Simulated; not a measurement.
Entries from a set of simulations; values are calculated unless marked as measured.

**2H-WSSe monolayer in a perpendicular field**

The cell holds 3 atoms: 1 Se, 1 W and 1 S. Cell: a = 3.218 Å, b = 3.218 Å, c = 21.261 Å, α = 90.0°, β = 90.0°, γ = 120.0°. Vacuum lies along c.

```xyz
3
Lattice="3.2184 0.0000 0.0000 -1.6092 2.7872 0.0000 0.0000 0.0000 21.2606" Properties=species:S:1:pos:R:3
Se    0.0000    1.8582    9.0000
W     0.0000    0.0000   10.7181
S     0.0000    1.8582   12.2606
```

- method: plane-wave DFT, PBE-D4, built-in PAW (and 2 further levels or steps)
- program: unnamed code
- settings of one run: cutoff 420 eV, 18×18×1 k-mesh, smearing width 0.05 eV, 1 layers, stack 2H-WSSe monolayer
- cost: 11 runs, 2.4 min in all on 2 threads of Intel Xeon 6975P-C (Granite Rapids), shared host (the runs of this entry)
- notes: The program’s warnings: xc potential rough in thin density. Semilocal functionals give gaps that are too small, and excitons are not included. Spin-orbit coupling is left out, which matters for the bands of elements this heavy.
- gap without field: 1.79 eV
- ionisation energy, upper face: 5.76 eV
- electron affinity, upper face: 3.97 eV
- step between the vacuum levels: 0.742 eV
- equivalent conductor thickness, atoms held: 5.36 Å
- equivalent conductor thickness, atoms relaxed: 5.36 Å

The induced dipole equals that of a perfect conductor 5.36 Å thick, while the outer atoms lie 3.26 Å apart; an out-of-plane ε follows only once a thickness t is chosen, by 1 − 1/ε = 5.36 Å / t. The two faces differ: the vacuum level above lies 0.74 eV higher than the one below.

[Logs are printed without paths, hosts, clocks, repeated set-up lines and the standing remarks that a program may print on its own settings, such as how far it seeks lower states.]

[Hosts, paths, dates, database ids (printed as entryN), source tags and the programs' standing remarks are cut or masked in the printed files.]

[Maps of the electrostatic potential energy from the program leave out the sawtooth potential of an applied field or a dipole correction, so their vacuum need not be flat; planar profiles and work functions include it.]
